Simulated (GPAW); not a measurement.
## Ballistic transport through a Pt chain with one Al atom in line, from relaxation to T(E)

The cell holds 17 atoms: 16 Pt and 1 Al. Its edges and angles: a = 9.000 Å, b = 9.000 Å, c = 40.679 Å, α = 90.0°, β = 90.0°, γ = 90.0°. Regions: left lead, 8 atoms (8 Pt); channel, 1 atom (1 Al); right lead, 8 atoms (8 Pt). Vacuum lies along a and b. The structure is stacked along c, and the current runs across the ab planes.

| Property | Result |
| --- | --- |
| method | GPAW LCAO, PAW setups; Landauer transmission from Green's functions with principal layers (ASE), zero bias (and 2 further levels or steps) |
| program | GPAW 26.7.0 |
| settings of one run | DZP basis, PBE, grid spacing 0.2 Å, smearing width 0.1 eV, energies (-2, 2, 0.025) eV, broadening 0.0001 eV, 1×1×2 SCF mesh, 10 k-points along the leads, period 12 Å, temperature 300 K, bias (0.1, 0.2, 0.5, 1, 1.5, 2) V |
| cost | 7 runs, 30 min in all on 1 thread of Arm Neoverse V1, shared host (the runs of this entry) |
| notes | The leads kept an estimated spacing and the cell its length, so the junction may be under some tension or compression. The geometry comes from the orbital basis, which tends to overbind, and kept the symmetry of the start, so a structure of lower symmetry may lie lower. The run had no spin polarisation, so a magnetic state, which chains and small molecules with open shells often have, wasn’t tested. Spin-orbit coupling is left out, which matters for the heavy atoms here. The currents use the zero-bias T(E) throughout, which holds only while the bias is small against the distance to the nearest feature. |
| conductance | 1.31 G₀ |
| transmission at the Fermi level, mean of the spins | 1.31 |
| thermopower | about 0 (under 1.5 μV/K) |

In the dzp basis the junction conducts 1.31 G₀ at 300 K, with T = 1.31 a spin at the Fermi level; the szp basis reaches that conductance within 10 %. Relaxation moved atoms by up to 0.047 Å and took the conductance from 1.36 to 1.31 G₀, as a ratio a smaller change than the step from dzp to the minimal basis.

[Hosts, paths, dates, database ids (printed as entryN), source tags and the programs' standing remarks are cut or masked in the printed files.]
